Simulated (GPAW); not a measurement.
## Core-hole calculation of the Te K edge in zinc-blende (ZnTe)₁₋ₓ(CdTe)ₓ at x = 1

What does the Te K edge look like in zinc-blende (ZnTe)₁₋ₓ(CdTe)ₓ at x = 1?

Main program and level: GPAW 26.7.0; X-ray absorption from dipole matrix elements to empty bands, plane-wave PAW LDA.

### 1. Starting point

Symmetry: F-43m, No. 216, cubic system. Conventional cell: a = 6.481 Å, b = 6.481 Å, c = 6.481 Å, α = 90.00°, β = 90.00°, γ = 90.00°. Nearest to Cd lie 4 Te at 2.81 Å. Te has 4 Cd at 2.81 Å nearest. 16-atom zinc-blende cell, 8 of 8 Zn sites taken by Cd at random, lattice constants typed for the ends and interpolated (Vegard). Farther neighbours and most contacts between anions are not listed.

Structure file:

```xyz
16
Lattice="0.0000 6.4810 6.4810 6.4810 0.0000 6.4810 6.4810 6.4810 0.0000" Properties=species:S:1:pos:R:3 pbc="T T T"
Cd    0.0000    0.0000    0.0000
Te    1.6202    1.6202    1.6202
Cd    3.2405    3.2405    0.0000
Te    4.8607    4.8607    1.6202
Cd    3.2405    0.0000    3.2405
Te    4.8608    1.6202    4.8607
Cd    6.4810    3.2405    3.2405
Te    8.1013    4.8607    4.8607
Cd    0.0000    3.2405    3.2405
Te    1.6202    4.8608    4.8608
Cd    3.2405    6.4810    3.2405
Te    4.8607    8.1013    4.8608
Cd    3.2405    3.2405    6.4810
Te    4.8608    4.8608    8.1013
Cd    6.4810    6.4810    6.4810
Te    8.1013    8.1013    8.1013
```

### 2. The field without a hole

A plain self-consistent run shows whether there is a gap, which decides the set-up of the core-hole run.

Input file scf.py:

```python
import numpy as np
from ase import Atoms
from ase.parallel import parprint, paropen
from gpaw import GPAW, PW, FermiDirac, Mixer, MixerDif, setup_paths
from gpaw.test import gen
setup_paths.insert(0, '.')
gen('Te', name='nch1s', xcname='LDA', corehole=(1, 0, 0), write_xml=True)
from gpaw.mpi import world
world.barrier()

atoms = Atoms('CdTeCdTeCdTeCdTeCdTeCdTeCdTeCdTe',
    cell=[[0, 6.481, 6.481],
     [6.481, 0, 6.481],
     [6.481, 6.481, 0]],
    scaled_positions=[[0, 0, 0],
     [0.125, 0.125, 0.125],
     [0, 0, 0.5],
     [0.125, 0.125, 0.625],
     [0, 0.5, 0],
     [0.125, 0.625, 0.125],
     [0, 0.5, 0.5],
     [0.125, 0.625, 0.625],
     [0.5, 0, 0],
     [0.625, 0.125, 0.125],
     [0.5, 0, 0.5],
     [0.625, 0.125, 0.625],
     [0.5, 0.5, 0],
     [0.625, 0.625, 0.125],
     [0.5, 0.5, 0.5],
     [0.625, 0.625, 0.625]],
    pbc=True)
atoms.calc = calc = GPAW(legacy_gpaw=True, mode=PW(400, force_complex_dtype=True), xc='LDA', setups={1: 'nch1s'},
    kpts={'size': (4, 4, 4), 'gamma': True}, occupations=FermiDirac(0.05),
    charge=0, mixer=Mixer(0.1, 5, 50), maxiter=150,
    convergence={'density': 0.0001, 'eigenstates': 1e-6}, txt='scf.txt')
energy = atoms.get_potential_energy() + calc.get_reference_energy()
ef = calc.get_fermi_level()
out = dict(energy=energy, fermi=ef, forces=atoms.get_forces().tolist())
parprint(f'all-electron energy {energy:.4f} eV, Fermi level {ef:.4f} eV')
ev = np.array([[calc.get_eigenvalues(k, s) for k in range(len(calc.get_ibz_k_points()))] for s in range(calc.get_number_of_spins())])
out['homo'], out['lumo'], out['counts'] = ev[ev < ef].max(), ev[ev > ef].min(), sorted(set((ev < ef).sum((0, 2)).tolist()))
out['filled'] = (ev[:, 0] < ef).sum(1).tolist()
import json
with paropen('out.json', 'w') as f:
    json.dump(out, f)
```

Started as:

```bash
> OMP_NUM_THREADS=1 mpirun -n 4 gpaw python scf.py
```

Numbers of over 12 decimals in the logs are rounded to 6 here.

The program printed:

```text
Input parameters:
  convergence: {density: 0.0001,
                eigenstates: 1e-06}
  kpts: {gamma: True,
         size: (4, 4, 4)}
  maxiter: 150
  mixer: {backend: pulay,
          beta: 0.1,
          method: separate,
          nmaxold: 5,
          weight: 50}
  mode: {ecut: 400.0,
         force_complex_dtype: True,
         name: pw}
  occupations: {fixmagmom: False,
                name: fermi-dirac,
                width: 0.05}
  setups: {1: nch1s}

Initialize ...

[... PAW data sets ...]

Reference energy: -2693387.702361  # eV

Spin-paired calculation

[... convergence settings ...]
Symmetries present (total): 6
  [... symmetry matrices ...]

64 k-points: 4 x 4 x 4 Monkhorst-Pack grid + [1/8,1/8,1/8]
13 k-points in the irreducible part of the Brillouin zone
       k-points in crystal coordinates                weights
   0:     0.00000000    0.00000000    0.00000000          1/64
   1:     0.25000000    0.00000000   -0.25000000          6/64
   2:     0.25000000    0.00000000    0.00000000          6/64
   3:     0.25000000    0.25000000   -0.25000000          6/64
   4:     0.25000000    0.25000000    0.00000000          6/64
   5:     0.25000000    0.25000000    0.25000000          2/64
   6:     0.50000000    0.00000000    0.00000000          3/64
   7:     0.50000000    0.25000000   -0.25000000          6/64
   8:     0.50000000    0.25000000    0.00000000         12/64
   9:     0.50000000    0.25000000    0.25000000          6/64
          ...
  12:     0.50000000    0.50000000    0.50000000          1/64

Wave functions: Plane wave expansion
  Cutoff energy: 400.000 eV
  Number of coefficients (min, max): 9841, 9922
  Pulay-stress correction: 0.000000 eV/Ang^3 (de/decut=0.000000)
  Using FFTW library
  Wavefunction extrapolation:
    Improved wavefunction reuse through dual PAW basis

Occupation numbers: Fermi-Dirac:
  width: 0.0500  # eV

Eigensolver
   Davidson(niter=2)

Densities:
  Coarse grid: 45*45*45 grid
  Fine grid: 90*90*90 grid
  Total Charge: 0.000000

Density mixing:
  Method: separate
  Backend: pulay
  Linear mixing parameter: 0.1
  old densities: 5
  Width of damping distribution: 1.1
  Damping of long wavelength oscillations: 50

[... Hamiltonian set-up ...]
Number of atoms: 16
Number of atomic orbitals: 104
Number of bands in calculation: 91
Number of valence electrons: 144
Bands to converge: occupied

... initialized

Initializing position-dependent things.

Density initialized from atomic densities
Creating initial wave functions:
  91 bands from LCAO basis set

                                Te

                      Te
                           Cd
                 Cd     Te

              Te              Te
                   CTe
         Cd              Cd

               Cd     Te
            Te
                 Cd

       Cd

Atomic positions and initial magnetic moments

Positions:
   0 Cd     0.000000    0.000000    0.000000    ( 0.0000,  0.0000,  0.0000)
   1 Te     1.620250    1.620250    1.620250    ( 0.0000,  0.0000,  0.0000)
   2 Cd     3.240500    3.240500    0.000000    ( 0.0000,  0.0000,  0.0000)
   3 Te     4.860750    4.860750    1.620250    ( 0.0000,  0.0000,  0.0000)
   4 Cd     3.240500    0.000000    3.240500    ( 0.0000,  0.0000,  0.0000)
   5 Te     4.860750    1.620250    4.860750    ( 0.0000,  0.0000,  0.0000)
   6 Cd     6.481000    3.240500    3.240500    ( 0.0000,  0.0000,  0.0000)
[...]
13 Te     4.860750    4.860750    8.101250    ( 0.0000,  0.0000,  0.0000)
  14 Cd     6.481000    6.481000    6.481000    ( 0.0000,  0.0000,  0.0000)
  15 Te     8.101250    8.101250    8.101250    ( 0.0000,  0.0000,  0.0000)

Unit cell:
           periodic     x           y           z      points  spacing
  1. axis:    yes    0.000000    6.481000    6.481000    45     0.1663
  2. axis:    yes    6.481000    0.000000    6.481000    45     0.1663
  3. axis:    yes    6.481000    6.481000    0.000000    45     0.1663

  Lengths:   9.165518   9.165518   9.165518
  Angles:   60.000000  60.000000  60.000000

Effective grid spacing dv^(1/3) = 0.1815

iter:   1   -51.452183
iter:   2   -50.791724   -1.96  -1.29
iter:   3   -49.747020   -1.49  -1.36
iter:   4   -49.726418   -3.40  -1.65
iter:   5   -49.947597   -2.19  -1.68
iter:   6   -49.659335   -2.43  -2.04
iter:   7   -49.657000   -3.10  -2.81
iter:   8   -49.654056c  -4.77  -2.93
iter:   9   -49.653781c  -4.65  -3.35
iter:  10   -49.653902c  -4.95  -3.50
iter:  11   -49.653841c  -6.63c -3.57
iter:  12   -49.653684c  -5.33  -3.78
iter:  13   -49.653682c  -7.50c -4.77c

Converged after 13 iterations.

Dipole moment: (-36.135281, -36.135281, -36.135281) |e|*Ang

Energy contributions relative to reference atoms: (reference = -2693387.702361)

Kinetic:       +122.962094
Potential:     -114.054809
External:        +0.000000
XC:             -61.078005
Entropy (-ST):   -0.000257
Local:           +2.517166
SIC:             +0.000000
--------------------------
Free energy:    -49.653811
Extrapolated:   -49.653682

Showing only first 2 kpts
 Kpt  Band  Eigenvalues  Occupancy
  0    70      3.42119    1.99403
  0    71      3.42119    1.99403
  0    72      3.92987    0.02518
  0    73      5.05707    0.00000

  1    70      2.62461    2.00000
  1    71      3.22819    1.99987
  1    72      5.53185    0.00000
  1    73      5.84257    0.00000

Fermi level: 3.71176

Gap: 0.509 eV
Transition (v -> c):
  (s=0, k=0, n=71, [0.00, 0.00, 0.00]) -> (s=0, k=0, n=72, [0.00, 0.00, 0.00])
No difference between direct/indirect transitions

Forces in eV/Ang:
  0 Cd    0.00001    0.00001    0.00001
  1 Te   -0.00012   -0.00012   -0.00012
  2 Cd   -0.00001   -0.00001    0.00004
  3 Te    0.00012    0.00012   -0.00012
  4 Cd   -0.00001    0.00004   -0.00001
  5 Te    0.00012   -0.00012    0.00012
  6 Cd   -0.00001   -0.00001   -0.00001
[...]
13 Te    0.00018    0.00018   -0.00017
 14 Cd    0.00002    0.00002    0.00002
 15 Te   -0.00017   -0.00017   -0.00017
Scalar-relativistic atomic LDA calculation for Te (Tellurium, Z=52)
Core hole in 1s state (1s occupation: 2.0)
750 radial gridpoints.
|------------------------------------------------|
|------------------------------------------------|
[... the atom generator's iteration count ...]

Energy contributions:
-------------------------
Kinetic:    +7100.534129
XC:          -169.800295
Potential: -13716.036721
-------------------------
Total:      -6785.302887

state      eigenvalue         ekin         rmax
-----------------------------------------------
1s^2.0 : -1159.499364  1477.979927        0.018
2s^2.0 :  -177.914127   308.802860        0.102
2p^6.0 :  -159.964965   291.747787        0.081
3s^2.0 :   -35.388430    89.168305        0.293
3p^6.0 :   -29.529919    82.706717        0.286
3d^10.0:   -20.591878    75.475207        0.238
4s^2.0 :    -6.020315    25.005627        0.701
4p^6.0 :    -4.197418    21.412968        0.737
4d^10.0:    -1.532718    15.146638        0.811
5s^2.0 :    -0.563619     3.926703        1.785
5p^4.0 :    -0.224650     2.336002        2.157
-----------------------------------------------
(units: Bohr and Hartree)

Generating PAW setup
Kinetic energy of the core from tauc = 7301.608833
Cutoffs:
rc(s)=2.230
rc(p)=2.260
rc(d)=2.340
rc(vbar)=2.160
rc(comp)=2.160
rc(nct)=2.340

Kinetic energy of the core states: 7083.336716
Charge: 0.0
Core electrons: 46.0
Valence electrons: 6.0
Pseudo-core charge: 1.904437
Shape function alpha=2.143
Pseudo-electron charge 8.604208
state    eigenvalue         norm
--------------------------------
5s(2) :    -0.563619     1.261507
*s    :     0.436381
5p(4) :    -0.224650     1.044190
*p    :     0.775350
*d    :     0.000000
--------------------------------

Diagonalizing with gridspacing h=0.050

state   all-electron     PAW
-------------------------------
5s:      -0.563619    -0.566817
5p:      -0.224650    -0.225887
*d:                    0.033165
*f:                    0.071329
-------------------------------
all-electron energy -2693437.3560 eV, Fermi level 3.7118 eV
```

Wall time 1.9 min (4 MPI ranks of Arm Neoverse V2, shared host); peak memory 0.43 GiB; 7.5 min of CPU time.

The mesh shows a gap of 0.51 eV. The excited electron is kept all the same, so that all members of the series, with or without a gap, are treated alike.

### 3. Reference energy of the cell

The photon energy needs a difference of total energies, so the cell and mesh of the coming hole run are first run without a hole.

scf.py: that of step 2 with these lines changed.

```diff
@@ -32,3 +32,3 @@
 atoms.calc = calc = GPAW(legacy_gpaw=True, mode=PW(400, force_complex_dtype=True), xc='LDA', setups={1: 'nch1s'},
-    kpts={'size': (4, 4, 4), 'gamma': True}, occupations=FermiDirac(0.05),
+    kpts={'size': (3, 3, 3), 'gamma': True}, occupations=FermiDirac(0.02),
     charge=0, mixer=Mixer(0.1, 5, 50), maxiter=150,
```

The program printed:

```text
Input parameters:
  convergence: {density: 0.0001,
                eigenstates: 1e-06}
  kpts: {gamma: True,
         size: (3, 3, 3)}
  maxiter: 150
  mixer: {backend: pulay,
          beta: 0.1,
          method: separate,
          nmaxold: 5,
          weight: 50}
  mode: {ecut: 400.0,
         force_complex_dtype: True,
         name: pw}
  occupations: {fixmagmom: False,
                name: fermi-dirac,
[...]
5s(2) :    -0.563619     1.261507
*s    :     0.436381
5p(4) :    -0.224650     1.044190
*p    :     0.775350
*d    :     0.000000
--------------------------------

Diagonalizing with gridspacing h=0.050

state   all-electron     PAW
-------------------------------
5s:      -0.563619    -0.566817
5p:      -0.224650    -0.225887
*d:                    0.033165
*f:                    0.071329
-------------------------------
all-electron energy -2693437.3069 eV, Fermi level 3.6890 eV
[key lines of the parts left out:]
Converged after 13 iterations.
Dipole moment: (-36.113298, -36.113298, -36.113298) |e|*Ang
Free energy:    -49.604502
Fermi level: 3.68901
```

It took 49 s on 4 MPI ranks; peak memory 0.32 GiB.

Reference energy: -2693437.307 eV with the cores included.

(Continued in part 2 of 2.)

[Banner, clock and machine lines of the logs are left out without a mark of their own.]

[Logs are printed without paths, hosts, clocks, repeated set-up lines and the standing remarks that a program may print on its own settings, such as how far it seeks lower states.]

[Hosts, paths, dates, database ids (printed as entryN), source tags and the programs' standing remarks are cut or masked in the printed files.]

[Lists of maxima count a maximum above −3 eV only where it reaches 4 % of the highest in the window and stands out from its surroundings by 2 % of it (1.5 % where it reaches 55 %); shoulders and weaker maxima are passed over, and of the rest the first, up to two pre-edge ones and the few strongest are named.]
